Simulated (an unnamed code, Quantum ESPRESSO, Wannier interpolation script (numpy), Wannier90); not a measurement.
# Do two codes agree on the Hall response of 1T MoFI monolayer?, part 3 of 3

The same cell of 1T MoFI monolayer goes through two programs. Which numbers are robust?

unnamed code, and Quantum ESPRESSO with Wannier90; PBE with U = 1 eV on Mo, plane waves, spinors with spin–orbit coupling; Wannier interpolation.

So far. Step 7 (Interpolation on dense meshes): On the meshes from coarse to fine the spin Hall component z:xy at 300 K reads -0.274, -0.274 and -0.274 (hbar/e) e²/h. The last step changes it by under 1 %, so at the Fermi energy the sum has settled for this model. Step 8 (Self-consistent run, Quantum ESPRESSO): The run ends ferromagnetic, in the typed pattern.

## (12) Interpolation on dense meshes

Level of this step: Wannier interpolation of PBE+U plane-wave DFT on spinors with spin-orbit coupling, PseudoDojo norm-conserving fully relativistic potentials; rigid bands, intrinsic parts; majority spin along the axis (Wannier interpolation script (numpy)).

The same sums are made on Wannier90's model.

A script takes Wannier90's subspace and gauge as they are, with no iterations of its own, and reads the exact spin matrices. Pairs of states closer than 0.02 eV are damped in the spin and orbital sums (the key broadening serves the optics alone). Meshes are rounded to multiples of the Wannier mesh, and the results are averaged over the point group, which imposes its zeros and equalities. The cell holds 16.0 Å along the normal, vacuum included. Logs give S/cm of that cell; tables and results give the sheet's conductance, and components with a current or field along the normal have no meaning. The axis is that of the majority spin, which the programs print as a positive magnetization.

Contents of berry.in:

```
seed = w
model = wannier90
reduce_mesh = true
fermi_energy = 1.13287
temperature = 300
threads = 4
electrons = 20
moments = -0.000 -0.000 1.388  -0.000 0.000 0.041  0.000 -0.000 -0.011
meshes = 52 52 1  108 108 1  164 164 1
outer_window = -23.58 19.46
frozen_window = -23.58 3.12
broadening = 0.2
plane = -0.5 -0.5 -0.0  1 0 0  0 1 0
plane_points = 61
node_window = 0.2
node_mesh = 14
```

Run with:

```sh
python berry.py berry.in
```

The program printed:

```text
Wannier interpolation of Berry-phase quantities

 bands 94, functions 28, k-points 16 (4 4 1), neighbours 8
 states in the outer window: 88 to 93; frozen: 25 to 27
 subspace: Omega_I = 29.3509 A^2 [...]; least singular value of the projections 1.84e-01; [...]; share on the trial orbitals 0.9223
 total spread 40.0023 A^2
   n      centre (A)                     spread (A^2)
   1    0.0000    0.0000    9.1785     2.4111
   2    0.0000    0.0000    9.2274     2.6162
   3    0.0000    0.0000    8.1406     1.2887
   4    0.0000    0.0000    8.0626     1.7049
   5    0.0000    0.0369    8.1304     1.4622
   6    0.0000    0.0395    8.1205     1.5249
[...]
sums are averaged over 6 operations of the point group (3 with time reversal)
 Fermi level of the model for 20 electrons at 300 K: 1.0875 eV (-45 meV from the typed one)
 model ready after 1 s

 anomalous Hall conductivity at the Fermi level (S/cm)
   mesh            T = 0: yz          zx          xy    |  T: yz          zx          xy       seconds   points summed
   52   52    1          0.0         0.0      -117.2  |         0.0         0.0      -118.2       1.0      2704
  108  108    1          0.0         0.0      -117.7  |         0.0         0.0      -118.3       0.8      2176
  164  164    1          0.0         0.0      -117.1  |         0.0         0.0      -118.2       1.8      4816
 mesh 52 52 1: spin Hall z:xy x:yz y:zx     -59.7      -1.0      -1.8; orbital     214.6     -89.2    -149.8; Nernst   0.000   0.000  -0.370
 mesh 108 108 1: spin Hall z:xy x:yz y:zx     -59.8      -1.0      -1.8; orbital     214.6     -89.2    -149.9; Nernst   0.000   0.000  -0.370
 mesh 164 164 1: spin Hall z:xy x:yz y:zx     -59.7      -1.0      -1.8; orbital     214.6     -89.2    -149.8; Nernst   0.000   0.000  -0.371
 largest part removed by the averaging on the shifted mesh 52 52 1 (noise of model and mesh): ahc 0, shc 0, ohc 0

 at the Fermi level, T = 300 K: states below 20.000, density of states 0.831 /eV a cell
 anomalous Nernst conductivity yz zx xy (A/(m K)):     0.000     0.000    -0.371
 plasma energies xx yy zz (eV):    0.894    0.894    0.000
 spin moment of the model (muB):    0.000    0.000    2.006
 orbital moment about the atoms (muB):   0.0000   0.0000   0.0605
 spin Hall conductivity ((hbar/e) S/cm); rows current, columns field
   x         6.4        0.0        0.0
             0.0       -6.4       -1.0
             0.0        1.8        0.0
   y         0.0       -6.4        1.0
            -6.4        0.0        0.0
            -1.8        0.0        0.0
   z         0.0      -59.7        0.0
            59.7        0.0        0.0
             0.0        0.0        0.0
 orbital (atom-centred) Hall conductivity ((hbar/e) S/cm); rows current, columns field
   x       121.7        0.0        0.0
             0.0     -121.7      -89.2
             0.0      149.8        0.0
   y         0.0     -121.7       89.2
          -121.7        0.0        0.0
          -149.8        0.0        0.0
   z         0.0      214.6        0.0
          -214.6        0.0        0.0
             0.0        0.0        0.0
 Berry curvature dipole D_ab:   0.0000  -0.0009   0.0000   0.0009   0.0000   0.0000   0.0000   0.0000   0.0000

[...]
curvature map on 61 x 61 points: largest |Omega| x y z (A^2)        1.6        1.5       39.3

 touching points of neighbouring bands within 0.2 eV: 0 found (0 s; the search isn't exhaustive)
    k (fractional)              lower band  E-EF (eV)  Chern number

 done after 6 s
```

Elapsed: 6.6 s, on 4 threads of Arm Neoverse V2, shared host; peak memory 0.15 GiB; 18 s of CPU time.

Counting electrons on the dense mesh moves the Fermi energy by -45 meV from the typed one; the mesh and smearing of the self-consistent run and the miss of the model all enter. All sums of the script use the moved value.

The model follows the run's bands within 1.5 eV of the Fermi energy to 27 meV r.m.s. and 162 meV at worst, inside the 50 and 400 meV that were set as limits.

On the meshes from coarse to fine the Hall conductance at 300 K reads -0.487, -0.487 and -0.487 e²/h. The last step changes it by under 1 %, so at the Fermi energy the sum has settled for this model.

On the meshes from coarse to fine the spin Hall component z:xy at 300 K reads -0.246, -0.246 and -0.246 (hbar/e) e²/h. The last step changes it by under 1 %, so at the Fermi energy the sum has settled for this model.

## (13) The two chains compared

Potentials: norm-conserving in the unnamed code, norm-conserving in Quantum ESPRESSO (PseudoDojo in both, but not the same files for I). Cutoffs 910 and 966 eV, self-consistent meshes 7×7×1 and 7×7×1, smearing 0.05 and 0.05 eV. U acts on each program's own orbitals.

| quantity | unnamed code | Quantum ESPRESSO |
| --- | --- | --- |
| Hall conductivity, xy (e²/h) | -0.553 | -0.487 |
| Nernst conductivity, xy (nA/K) | -0.595 | -0.591 |
| spin Hall conductivity ((hbar/e) e²/h) | -0.274 | -0.246 |
| miss along the path near the Fermi energy, r.m.s. (eV) | 0.02452 | 0.0274 |

The runs together. Anomalous Hall conductivity against shift of the Fermi energy, zero at the neutral filling:

| shift of the Fermi energy (eV) | unnamed code (e²/h) | Quantum ESPRESSO (e²/h) |
| --- | --- | --- |
| -1.50 | 0.348 | 0.3 |
| -1.40 | 0.368 | 0.347 |
| -1.30 | 0.439 | 0.448 |
| -1.20 | 0.705 | 0.733 |
| -1.10 | 0.76 | 0.749 |
| -1.00 | 0.18 | 0.162 |
| -0.90 | 0.011 | 0.014 |
| -0.80 | 0.002 | 0.003 |
| -0.65 | -0.008 | -0.007 |
| -0.55 | -0.013 | -0.012 |
| -0.45 | -0.016 | -0.018 |
| -0.35 | -0.05 | -0.071 |
| -0.25 | -0.357 | -0.487 |
| -0.15 | -0.612 | -0.738 |
| -0.05 | -0.646 | -0.598 |
| 0.00 | -0.553 | -0.487 |
| 0.05 | -0.438 | -0.387 |
| 0.15 | -0.255 | -0.296 |
| 0.25 | -0.225 | -0.284 |
| 0.35 | -0.4 | -0.4 |
| 0.45 | -0.987 | -0.944 |
| 0.55 | -1.46 | -1.47 |
| 0.65 | -0.753 | -0.645 |
| 0.80 | -0.68 | -0.86 |
| 0.90 | 0.363 | -0.883 |
| 1.00 | -0.25 | -0.48 |
| 1.10 | -0.873 | -0.944 |
| 1.20 | -1.20 | -1.27 |
| 1.30 | -0.654 | -0.474 |
| 1.40 | -0.884 | -0.492 |
| 1.50 | 0.133 | 0.263 |

## (14) A check by hand

The log gives -118.2 S/cm for a cell 15.96 Å high. A sheet's conductance is that value times the height: -118.2 S/cm × 15.96×10⁻⁸ cm = -1.886×10⁻⁵ S. One quantum is e²/h = 3.874×10⁻⁵ S, so the sheet carries -0.487 e²/h, whatever the vacuum.

## (15) Summary of results

| Item | Value |
| --- | --- |
| Hall conductivity, xy, the unnamed code | -0.553 e²/h |
| Hall conductivity, xy, Quantum ESPRESSO | -0.487 e²/h |
| spin Hall conductivity, the unnamed code | -0.274 (hbar/e) e²/h |
| spin Hall conductivity, Quantum ESPRESSO | -0.246 (hbar/e) e²/h |
| direct gap above the lowest 28 bands | open |
| Chern numbers of the planes | 1 |

**Reading.** The Hall conductivities, -0.553 and -0.487, differ by 12 % of the larger. A finite Chern number means a quantised Hall conductance where the Fermi energy lies in the gap. But these bands overlap the next ones in energy by 0.26 eV, so the system conducts: the index belongs to the lowest 28 bands, and no quantised response follows. A mesh can miss a narrow touching and give a false number, so a finite value wants a check on a finer mesh. Semilocal functionals can invert narrow gaps falsely. The spin Hall conductivities, -0.274 and -0.246, differ by 10 % of the larger. A shift of the Fermi energy by ±0.1 eV moves the largest component of the unnamed-code model between -0.669 and -0.335 e²/h, so doping, disorder or another functional can change it much. Leaving out the off-diagonal position elements (the tight-binding limit) moves the Hall vector by 2.5 %. Over the scan the two curves (xy) lie furthest apart at a shift of 0.90 eV (0.363 against -0.883), which is 85 % of the larger curve's peak. Both models are summed by one script on like meshes, so this tests the states and the Wannier functions, not the sum. The spin operators differ too: projected for the unnamed code, exact for Quantum ESPRESSO. The self-consistent runs give net moments of 2.01 and 2.01 μB a cell. In the results only the spin Hall component with the spin along the moments is given; where spin–orbit splittings are small, it also hangs on the damping of close pairs (0.02 eV here). Only the intrinsic part is computed; wherever there are carriers, scattering adds side-jump and skew parts of either sign. The typed magnetic state was kept; it was not shown to be the lowest, and a real sample may order otherwise.

[Logs and program files are shortened in this print: banners, set-up blocks, solver, clock and traceback lines can be left out without a mark of their own.]

[Logs are printed without paths, hosts, clocks, repeated set-up lines and the standing remarks that a program may print on its own settings, such as how far it seeks lower states.]

[Hosts, paths, dates, database ids (printed as entryN), source tags and the programs' standing remarks are cut or masked in the printed files.]

[Where a cell is said to come from a database of computed structures, the database is the Materials Project.]

[Lattice constants of own cells that a recipe calls measured were typed without a cited source.]

[This study's Quantum ESPRESSO runs used version 7.5.]
